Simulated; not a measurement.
# CaTi2 (built on the sites of a database entry of MgZr2): phonon inputs changed

Wanted: the effect of changed and faulty phonon settings on CaTi2 (built on the sites of a database entry of MgZr2).

Main program and level: unnamed code; DFT PBEsol, scalar-relativistic, plane waves, PAW.

The structure was built from a prototype and need not be the compound's stable phase.

## Step 1: The starting structure

It takes space group R-3m (No. 166, trigonal). Conventional cell: a = 3.106 Å, b = 3.106 Å, c = 23.112 Å, α = 90.00°, β = 90.00°, γ = 120.00°. Nearest to Ca lie 6 Ca at 3.11 Å and 6 Ti at 3.34 Å. Nearest to Ti lie 9 Ti at 2.74 to 3.11 Å and 3 Ca at 3.34 Å. Farther neighbours are not listed.

Coordinates:

```cif
data_structure
_symmetry_space_group_name_H-M 'P 1'
_symmetry_Int_Tables_number 1
_cell_length_a 7.9101
_cell_length_b 7.9101
_cell_length_c 7.9101
_cell_angle_alpha 22.648
_cell_angle_beta 22.648
_cell_angle_gamma 22.648
_cell_volume 64.39
loop_
_atom_site_label
_atom_site_type_symbol
_atom_site_fract_x
_atom_site_fract_y
_atom_site_fract_z
_atom_site_occupancy
Ca1 Ca 0.00000 0.00000 0.00000 1
Ti2 Ti 0.21140 0.21140 0.21140 1
Ti3 Ti 0.78860 0.78860 0.78860 1
```

## Step 2: Modes at Γ

The cell comes from relaxations at this level that are not shown. The zone centre is the only wavevector solved here; it holds the modes that light can see, as far as symmetry allows. No field response is asked, since the mesh shows no gap.

input.yaml

```yaml
crystal:
  lattice:
    - [1.5532395982, 0.8967649473, 7.7041332417]
    - [-1.5532395982, 0.8967649473, 7.7041332417]
    - [0.0, -1.7935249531, 7.7041338168]
  atoms:
    - { symbol: Ca, position: [0.0, 0.0, 0.0] }
    - { symbol: Ti, position: [0.2113993745, 0.2113993745, 0.2113993745] }
    - { symbol: Ti, position: [0.7886006255, 0.7886006255, 0.7886006255] }
kpoints:
  mp_grid: { grid: [15, 15, 15] }
hamiltonian:
  xc: pbesol
scf:
  occupations: { method: methfessel_paxton, width: 0.2 }
output:
  eigenvalues: true
phonons:
  method: dfpt
```

Command:

```
$ dft run input.yaml --threads 8 --pin off --max-ram 14336MiB --backend cpu --events-out ev --progress --plain --runs-dir out
```

Numbers of over 12 decimals in the logs are rounded to 6 here.

Log:

```text
Engine: dft, x86_64-unknown-linux-gnu
Pseudopotentials: kind: paw
Pseudopotential: Ca, paw, valence charge 10, recommended cutoff 420 eV (normal), Ca.paw
Pseudopotential: Ti, paw, valence charge 12, recommended cutoff 420 eV (normal), Ti.paw
Functional definition: PBEsol
  exchange = pbesol_x
  correlation = pbesol_c
Crystal: 3 atoms, lattice volume = 64.386 Å³
Basis set: ecut = 420 eV, 1255 PW (Γ), exchange–correlation on 108×108×108 points (8 copies of the dense FFT grid, shifted against one another)
Bands: 21, of which v1, the nominal top of the filled ones, is band 17 counted from 1 (16 counted from 0)
Symmetry: 12 space group operations
k-points: 904 of 3375 (irreducible under 2 space group operations, time reversal used)
Non-local potential: Ca, projectors of the file, l = 0: 3, l = 1: 2, l = 2: 2
Non-local potential: Ti, projectors of the file, l = 0: 3, l = 1: 2, l = 2: 3, l = 3: 1
PAW form: soft (Blöchl's): semilocal exchange-correlation on the pseudo side does not see the compensation charge
PAW frozen core: Ca, regenerated for the run's functional, and the local potential with it (the file was generated under x = pbe(κ = 0.804, μ = 0.219515), c = pbe(β = 0.066725))
PAW frozen core: Ti, regenerated for the run's functional, and the local potential with it (the file was generated under x = pbe(κ = 0.804, μ = 0.219515), c = pbe(β = 0.066725))
PAW one-centre angular grid: Ca, 110 points (default); XC on 64 Gauss nodes
PAW one-centre angular grid: Ti, 590 points (default); XC on 64 Gauss nodes
Initial density: superposition of atomic densities (neutral atoms: chi_scale 0, normalization atom), corrected by the library's trained network
Initial wavefunctions: pseudopotential atomic-orbital guess
Functional: x = pbesol(κ = 0.804, μ = 0.123457), c = pbesol(β = 0.046)
SCF iter   1: F=—  HF=-6740.306402 eV  |F-HF|=—  |Δ(HF+E_count)|=         —  Δρ=8.51e-3  dr2=6.89e-2  ethr=1.77e-3  ⟨swp⟩=5.8  Hψ=201987  notcnv=0
automatic band count: the SCF goes on with 25 bands, as 21 were too few: they end inside the smearing window of the response
preconditioner: auto → Kerker (q_TF=auto, 2.453 Å⁻¹)  [metal: Δε(μ)=0.002 eV  Ē_g=3.068 eV  σ=0.200 eV  W_gap=0.01  n_scr=18 (ndim 8)  ℏωp=14.6 eV  f_vac=0.000  D(μ)=3.10/eV (n_scr^D=30)]
SCF iter   2: F=—  HF=-6740.297697 eV  |F-HF|=—  |Δ(HF+E_count)|=   8.70e-3  S|Δr|=    0.00e0  Δρ=5.31e-3  dr2=3.01e-2  ethr=2.03e-4  ⟨swp⟩=1.0  Hψ=29832  notcnv=0
SCF iter   3: F=—  HF=-6740.293125 eV  |F-HF|=—  |Δ(HF+E_count)|=   4.57e-3  S|Δr|=    0.00e0  Δρ=1.98e-3  dr2=4.38e-3  ethr=8.87e-5  ⟨swp⟩=1.7  Hψ=22943  notcnv=0
SCF iter   4: F=—  HF=-6740.292100 eV  |F-HF|=—  |Δ(HF+E_count)|=   1.03e-3  S|Δr|=    0.00e0  Δρ=3.84e-4  dr2=1.48e-4  ethr=1.29e-5  ⟨swp⟩=2.0  Hψ=25425  notcnv=0
SCF iter   5: F=—  HF=-6740.292068 eV  |F-HF|=—  |Δ(HF+E_count)|=   3.20e-5  S|Δr|=    0.00e0  Δρ=1.24e-4  dr2=1.98e-5  ethr=4.36e-7  ⟨swp⟩=2.0  Hψ=26269  notcnv=0
SCF iter   6: F=—  HF=-6740.292056 eV  |F-HF|=—  |Δ(HF+E_count)|=   1.15e-5  S|Δr|=    0.00e0  Δρ=1.77e-5  dr2=4.12e-7  ethr=5.84e-8  ⟨swp⟩=1.8  Hψ=23474  notcnv=0
SCF iter   7: F=—  HF=-6740.292044 eV  |F-HF|=—  |Δ(HF+E_count)|=   1.26e-5  S|Δr|=    0.00e0  Δρ=5.20e-6  dr2=3.54e-8  ethr=1.21e-9  ⟨swp⟩=2.3  Hψ=34713  notcnv=0  defer=122
SCF iter   8: F=—  HF=-6740.292044 eV  |F-HF|=—  |Δ(HF+E_count)|=   4.16e-9  S|Δr|=    0.00e0  Δρ=1.40e-6  dr2=4.41e-9  ethr=1.04e-10  ⟨swp⟩=1.0  Hψ=22213  notcnv=0  defer=129
SCF iter   9: F=—  HF=-6740.292044 eV  |F-HF|=—  |Δ(HF+E_count)|=  2.76e-10  S|Δr|=    0.00e0  Δρ=3.53e-7  dr2=3.83e-10  ethr=1.30e-11  ⟨swp⟩=1.0  Hψ=21969  notcnv=0  defer=132
SCF iter  10: F=-6740.292044 eV  HF=-6740.292044 eV  |F-HF|=1.82e-12  |Δ(HF+E_count)|=  2.91e-11  S|Δr|=    0.00e0  Δρ=7.85e-8  dr2=3.49e-12  ethr=1.00e-12  ⟨swp⟩=6.6  Hψ=101729  notcnv=0
the search or the solves at the SCF's close seem to have found levels that the self-consistency loop had missed (the run counts 4). By its estimate they hold under 1e-12 electrons; where the run keeps them, the occupations were computed again with them
SCF 1 converged in 10 iterations: F = -6740.292044 eV  dr2 = 3.49e-12
  greatest PAW one-centre occupation: 0.999 electrons in one spin orbital (limit 2), on the Ti atom at site 2 (counted from 0), in its partial waves of l = 0
DFPT response loops at Γ: preconditioner auto → Kerker (q_TF=auto, 2.453 Å⁻¹) (partly filled bands, converged f_vac=0.000); β = 1.00, the filter's whole step (`scf.mixing.beta` (0.50) is not read by the response loops under this deck's `scf.mixing.preconditioner`; to damp them name `kerker` or `kerker_dos`, under which they read `scf.mixing.beta`, and type it under 1.00, their step now; both keys bind the ground state too); Broyden in place of MSR1
SCF converged after 10 iterations
Stability not checked: this state was not tested for a lower state beside it, because cold or Methfessel-Paxton smearing, or corrected tetrahedra, fill the levels in a way that the test cannot read (fill_not_monotonic; see scf.lower_state_search)
Free energy (F): -6740.292044 eV
Harris-Foulkes:  -6740.292044 eV  (|F-HF|=1.82e-12)
Internal energy: -6740.297285 eV  (E = F + TS)
E sigma→0 (E₀):  -6740.293354 eV
Entropy (-TS):   0.005242 eV (1.747 meV/atom)
Fermi energy:    10.580739 eV
--- Per-component energies (eV) ---
  E_band       = -491.401573
  E_kinetic    = 821.712174
  E_local      = -2741.326025  (includes V_loc(G=0)·N_el)
  E_nonlocal   = 84.731375
  E_hartree    = 1080.417200
  E_xc         = -328.130940
  E_vxc        = -411.890683  (∫ρ·V_xc dr)
  E_paw        = -2881.612896  (= ΣΔE_a)
  E_vpaw       = -405.463073  (= ΣTr[D̂ρ^β])
  E_aug_tail   = 0.000231  (compensation charges beyond the density's cutoff)
  E_ewald      = -2776.485967
  E_core_change = 0.397563  (= ΣΔE_core)
  E_smearing   = 0.005242  (= −TS)
  E_closure    = -0.000000  (closes the sum)
  Σ components = -6740.292044   (vs F -6740.292044, Δ=0.00e0)
--- Band table (eV; the first three rows and the last of 904) ---
  k-point 0: bands = [... 13 lower, 7.5272, 7.8585, 9.9667, 11.0728, 11.0728, 11.0983, 11.0983, 11.8749, ... 4 higher]
  k-point 1: bands = [... 13 lower, 7.6010, 7.9757, 9.9165, 10.9442, 11.0970, 11.1229, 11.1718, 11.8999, ... 4 higher]
  k-point 2: bands = [... 13 lower, 7.8193, 8.2874, 9.7915, 10.6867, 11.1526, 11.1621, 11.3725, 11.5687, ... 4 higher]
  k-point 903: bands = [... 13 lower, 6.4133, 8.4881, 10.5982, 11.0034, 11.0502, 11.0973, 11.1692, 11.5670, ... 4 higher]
--- Phonons (Γ-DFPT): 4 representative perturbations + reference, on 904 of 3375 k-points (Σ response iterations 12) ---
  k mesh reduced under 2 symmetry operations, with k and −k counted as one. Each operation leaves every solved perturbation unchanged. A smaller set is not used because it would not reduce the number of displacements times k-points to solve
  ASR residual: 1.021e-4 → 0.000e0 eV/Å²; symmetrization residual: 2.382e-4 eV/Å²
  ASR residual per site (eV/Å²): 4.02e-5 1.02e-4 1.02e-4
  Γ frequencies (cm⁻¹): 0.00 0.00 0.00 40.41 40.41 120.99 120.99 178.03 289.75
  non-analytic LO–TO correction: not included (Born effective charges unavailable; polar crystals: no LO–TO splitting at Γ)
```

It took 2.7 min on 8 threads of Intel Xeon Platinum 8488C (Sapphire Rapids), shared host; peak memory 4.5 GiB; 19 min of CPU time.

In the SCF lines HF is the Harris–Foulkes energy and dr2 the Hartree energy of the density residual, in eV; the loop may stop once dr2 is under the threshold and the program's other checks hold. Hψ counts applications of the Hamiltonian.

Numbers from this step:

```yaml
volume_per_atom: 21.46 Å³
gap_on_the_k_mesh: 0 eV
sum_rule_residual_before_enforcement: 1.02e-4 eV/Å²
point_group: -3m
highest_optical_mode_at_the_zone_centre_no_lo_to_term: 289.8 cm⁻¹
lowest_optical_zone_centre_mode: 40.41 cm⁻¹
```

Patterns of degenerate modes are one choice out of their space. The modes at Γ (shares of kinetic energy by element, %):

```
mode  frequency (cm⁻¹)  symmetry  Ca %  Ti %
   1               0.0  acoustic    30    70
   2               0.0  acoustic    30    70
   3               0.0  acoustic    30    70
   4              40.4        Eu    70    30
   5              40.4        Eu    70    30
   6             121.0        Eg     0   100
   7             121.0        Eg     0   100
   8             178.0       A2u    70    30
   9             289.8       A1g     0   100
```

Displacements in mode 5 (40.4 cm⁻¹), the largest set to 1:
```
Ca1  1.00  0.00  0.00
Ti2 -0.42  0.00  0.00
Ti3 -0.42  0.00  0.00
```

Displacements in mode 6 (121.0 cm⁻¹), the largest set to 1:
```
Ca1  0.00  0.00  0.00
Ti2  1.00  0.26  0.00
Ti3 -1.00 -0.26  0.00
```

Before it was imposed, the acoustic sum rule was missed by 1.0e-4 eV/Å². Small misses are needed for a sound result but don't prove that mesh and cutoff are converged. The lowest optical mode is real, 40.4 cm⁻¹.

## Step 3: Test: a key typed from memory

The change under test: a key typed from memory. Against the base run the input also has a cap on SCF iterations.

Edit input.yaml of step 2 so:

```diff
@@ -15,2 +15,3 @@
   occupations: { method: methfessel_paxton, width: 0.2 }
+  max_iter: 90
 output:
@@ -19 +20,2 @@
   method: dfpt
+  tr2_ph: [2, 2, 2]
```

Log:

```text
Error: YAML parse error: error: line 21 column 3: unknown field `tr2_ph`, expected one of method, supercell, amplitude, qpath, qmesh, interpolated_qmesh, qpoints, eigenvectors, temperatures, dr2_threshold, exx_dynamical_matrix_threshold, symmetry_images, mixed_precision, dielectric, raman, dynamical_quadrupoles, non_analytic_term, field_mesh, carrier_screening, isolated, response_accuracy, lo_to_directions, rigid_mot [...]
  --> <input>:21:3
   |
19 | phonons:
20 |   method: dfpt
21 |   tr2_ph: [2, 2, 2]
   |   ^ unknown field `tr2_ph`, expected one of method, supercell, amplitude, qpath, qmesh, interpolated_qmesh, qpoints, eigenvectors, temperatures, dr2_threshold, exx_dynamical_matrix_threshold, symmetry_images, mixed_precision, dielectric, raman, dynamical_quadrupoles, non_analytic_term, field_mesh, carrier_screening, isolated, response_accuracy, lo_to_directions, rigid_motions, displaced_sites, displacement_patterns, masses, electron_phonon_deformation_potentials, third_order, lattice_thermal_conductivity, electrical_resistivity, superconductivity, electron_phonon_force_constants, electron_occupations, carrier_mobility, self_consistent, thermal_expansion, commensurate_couplings
```

Elapsed: 0.03 s, on 8 threads; peak memory 0.03 GiB.

The input was rejected at the start.

The program's message: “Error: YAML parse error: error: line 21 column 3: unknown field `tr2_ph`, expected one of method, supercell, amplitude, qpath, qmesh, interpolated_qmesh, qpoints, eigenvectors, temperatures, dr2_thres …”

A key was misspelt on purpose.

## Step 4: Test: Gaussian smearing 0.3 eV

The change under test: Gaussian smearing 0.3 eV. Smearing changes how the states near the Fermi level or the gap screen a displacement. Against the base run the input also has a 2×2×2 q mesh and a 16×16×16 k mesh.

input.yaml, the sections that differ from step 3:

```yaml
kpoints:
  mp_grid: { grid: [16, 16, 16] }
scf:
  occupations: { method: gaussian, width: 0.3 }
phonons:
  method: dfpt
  qmesh: [2, 2, 2]
  temperatures: { t_max: 1000, t_step: 50 }
  qpath:
    path:
      - [[0.0, 0.0, 0.0], [0.5, 0.5, 0.5], [0.82430065, 0.17569935, 0.5]]
      - [[0.5, -0.17569935, 0.17569935], [0.5, 0.0, 0.0], [0.0, 0.0, 0.0], [0.33784968, -0.33784968, 0.0]]
      - [[0.66215032, 0.0, 0.33784968], [0.5, 0.0, 0.5], [0.0, 0.0, 0.0]]
    npoints: 10
# crystal, hamiltonian, output: as in step 3
```

Log:

```text
Warning: phonons: the dynamical matrix that this run interpolates holds no multipole term above the dipole-dipole one, and a site of this crystal is no centre of inversion, so its interpolated transverse optical and acoustic branches and sound speeds can stay off near Gamma, and the density of states and the thermodynamics with them. What a run solves at a wave vector of phonons.qpoints, Gamma apart, where the deck admits one, is free of this, and under fd what a larger phonons.supercell samples
[... 7 set-up lines as in the run before ...]
Crystal: 3 atoms, lattice volume = 64.386 Å³
Basis set: ecut = 420 eV, 1255 PW (Γ), exchange–correlation on 108×108×108 points (8 copies of the dense FFT grid, shifted against one another)
Bands: 21, of which v1, the nominal top of the filled ones, is band 17 counted from 1 (16 counted from 0)
[... 1 set-up line as in the run before ...]
k-points: 417 of 4096
[... 10 set-up lines as in the run before ...]
SCF iter   1: F=—  HF=-6740.382164 eV  |F-HF|=—  |Δ(HF+E_count)|=         —  Δρ=7.53e-3  dr2=4.99e-2  ethr=1.77e-3  ⟨swp⟩=5.7  Hψ=91846  notcnv=0
automatic band count: the SCF goes on with 25 bands, as 21 were too few: they end inside the smearing window of the response
preconditioner: auto → Kerker (q_TF=auto, 2.453 Å⁻¹)  [metal: Δε(μ)=0.002 eV  Ē_g=3.074 eV  σ=0.300 eV  W_gap=0.00  n_scr=18 (ndim 8)  ℏωp=14.6 eV  f_vac=0.000  D(μ)=3.53/eV (n_scr^D=36)]
SCF iter   2: F=—  HF=-6740.376118 eV  |F-HF|=—  |Δ(HF+E_count)|=   6.05e-3  Δρ=4.79e-3  dr2=2.71e-2  ethr=1.47e-4  ⟨swp⟩=1.0  Hψ=13762  notcnv=0
SCF iter   3: F=—  HF=-6740.372432 eV  |F-HF|=—  |Δ(HF+E_count)|=   3.69e-3  Δρ=1.65e-3  dr2=3.06e-3  ethr=7.97e-5  ⟨swp⟩=1.6  Hψ=10720  notcnv=0
SCF iter   4: F=—  HF=-6740.371712 eV  |F-HF|=—  |Δ(HF+E_count)|=   7.20e-4  Δρ=3.49e-4  dr2=1.26e-4  ethr=9.00e-6  ⟨swp⟩=2.0  Hψ=12124  notcnv=0
SCF iter   5: F=—  HF=-6740.371688 eV  |F-HF|=—  |Δ(HF+E_count)|=   2.35e-5  Δρ=1.34e-4  dr2=3.50e-5  ethr=3.70e-7  ⟨swp⟩=2.1  Hψ=12616  notcnv=0
SCF iter   6: F=—  HF=-6740.371676 eV  |F-HF|=—  |Δ(HF+E_count)|=   1.25e-5  Δρ=1.94e-5  dr2=1.19e-6  ethr=1.03e-7  ⟨swp⟩=1.2  Hψ=10513  notcnv=0
SCF iter   7: F=—  HF=-6740.371661 eV  |F-HF|=—  |Δ(HF+E_count)|=   1.45e-5  Δρ=6.37e-6  dr2=1.18e-7  ethr=3.51e-9  ⟨swp⟩=1.0  Hψ=10432  notcnv=0
SCF iter   8: F=—  HF=-6740.371661 eV  |F-HF|=—  |Δ(HF+E_count)|=   9.72e-9  Δρ=1.88e-6  dr2=1.31e-8  ethr=3.47e-10  ⟨swp⟩=1.0  Hψ=10436  notcnv=0
SCF iter   9: F=—  HF=-6740.371661 eV  |F-HF|=—  |Δ(HF+E_count)|=   1.02e-9  Δρ=5.02e-7  dr2=9.96e-10  ethr=3.85e-11  ⟨swp⟩=1.0  Hψ=10430  notcnv=0
SCF iter  10: F=-6740.371661 eV  HF=-6740.371661 eV  |F-HF|=3.64e-12  |Δ(HF+E_count)|=  9.28e-11  Δρ=1.01e-7  dr2=5.47e-12  ethr=1.00e-12  ⟨swp⟩=4.7  Hψ=42154  notcnv=0
the search or the solves at the SCF's close seem to have found levels that the self-consistency loop had missed (the run counts 4). By its estimate they hold under 1e-12 electrons; where the run keeps them, the occupations were computed again with them
SCF 1 converged in 10 iterations: F = -6740.371661 eV  dr2 = 5.47e-12
[...]
eigensolver tolerance schedule: the retry pair's looser diagonalisation over-reported the residual by 313148.69 of it (diagonalisation noise at an unbounded share of the residual, at the tolerance the schedule requests for it); recorded, not acted on — ethr = c·dr2/N_el stays at c = 1.0e-1
[...]
SCF 2 converged in 9 iterations: F = -6740.371661 eV  dr2 = 3.86e-12
phonons: the bands overlap, so this run is a metal and interpolates without the dipole-dipole term. If the crystal is really an insulator or semiconductor, its LO-TO splitting is missing
NSCF: frozen V_eff on 417 k-points
NSCF: frozen V_eff on 1098 k-points
DFPT response loops at q = (0, 0, 0) (fractional): preconditioner auto → Kerker (q_TF=auto, 2.453 Å⁻¹) (partly filled bands, converged f_vac=0.000); β = 1.00, the filter's whole step (`scf.mixing.beta` (0.50) is not read by the response loops under this deck's `scf.mixing.preconditioner`; to damp them name `kerker` or `kerker_dos`, under which they read `scf.mixing.beta`, and type it under 1.00, their step now; both keys bind the ground state too); Broyden in place of MSR1
NSCF: frozen V_eff on 2196 k-points
DFPT response loops at q = (0, 0, -0.5) (fractional): mixed as the last ones told, above
```

Wall time 4.1 min (8 threads); peak memory 4.8 GiB.

The run was cut off at the time limit after its SCF cycle had converged; no result of it is taken.

The program's message: “Warning: rende”

## Step 5: Summary of results

| Quantity | Value |
| --- | --- |
| highest optical mode at the zone centre (no LO-TO term), base | 290 cm⁻¹ |
| lowest optical zone-centre mode, base | 40.4 cm⁻¹ |

With a key typed from memory the run was refused at the start: a misspelt key. With Gaussian smearing 0.3 eV the run was stopped at its time limit after 244 s, which says nothing on the setting. With no gap, or one that is small against the smearing, the frequencies hang on the k mesh and the smearing, most of all near Kohn anomalies. The starting cell was built on a prototype and not taken from a measurement, so the phase need not exist. These are harmonic frequencies at zero temperature: anharmonic shifts, linewidths and thermal expansion are left out.

[Logs are printed without paths, hosts, clocks, repeated set-up lines and the standing remarks that a program may print on its own settings, such as how far it seeks lower states.]

[Hosts, paths, dates, database ids (printed as entryN), source tags and the programs' standing remarks are cut or masked in the printed files.]
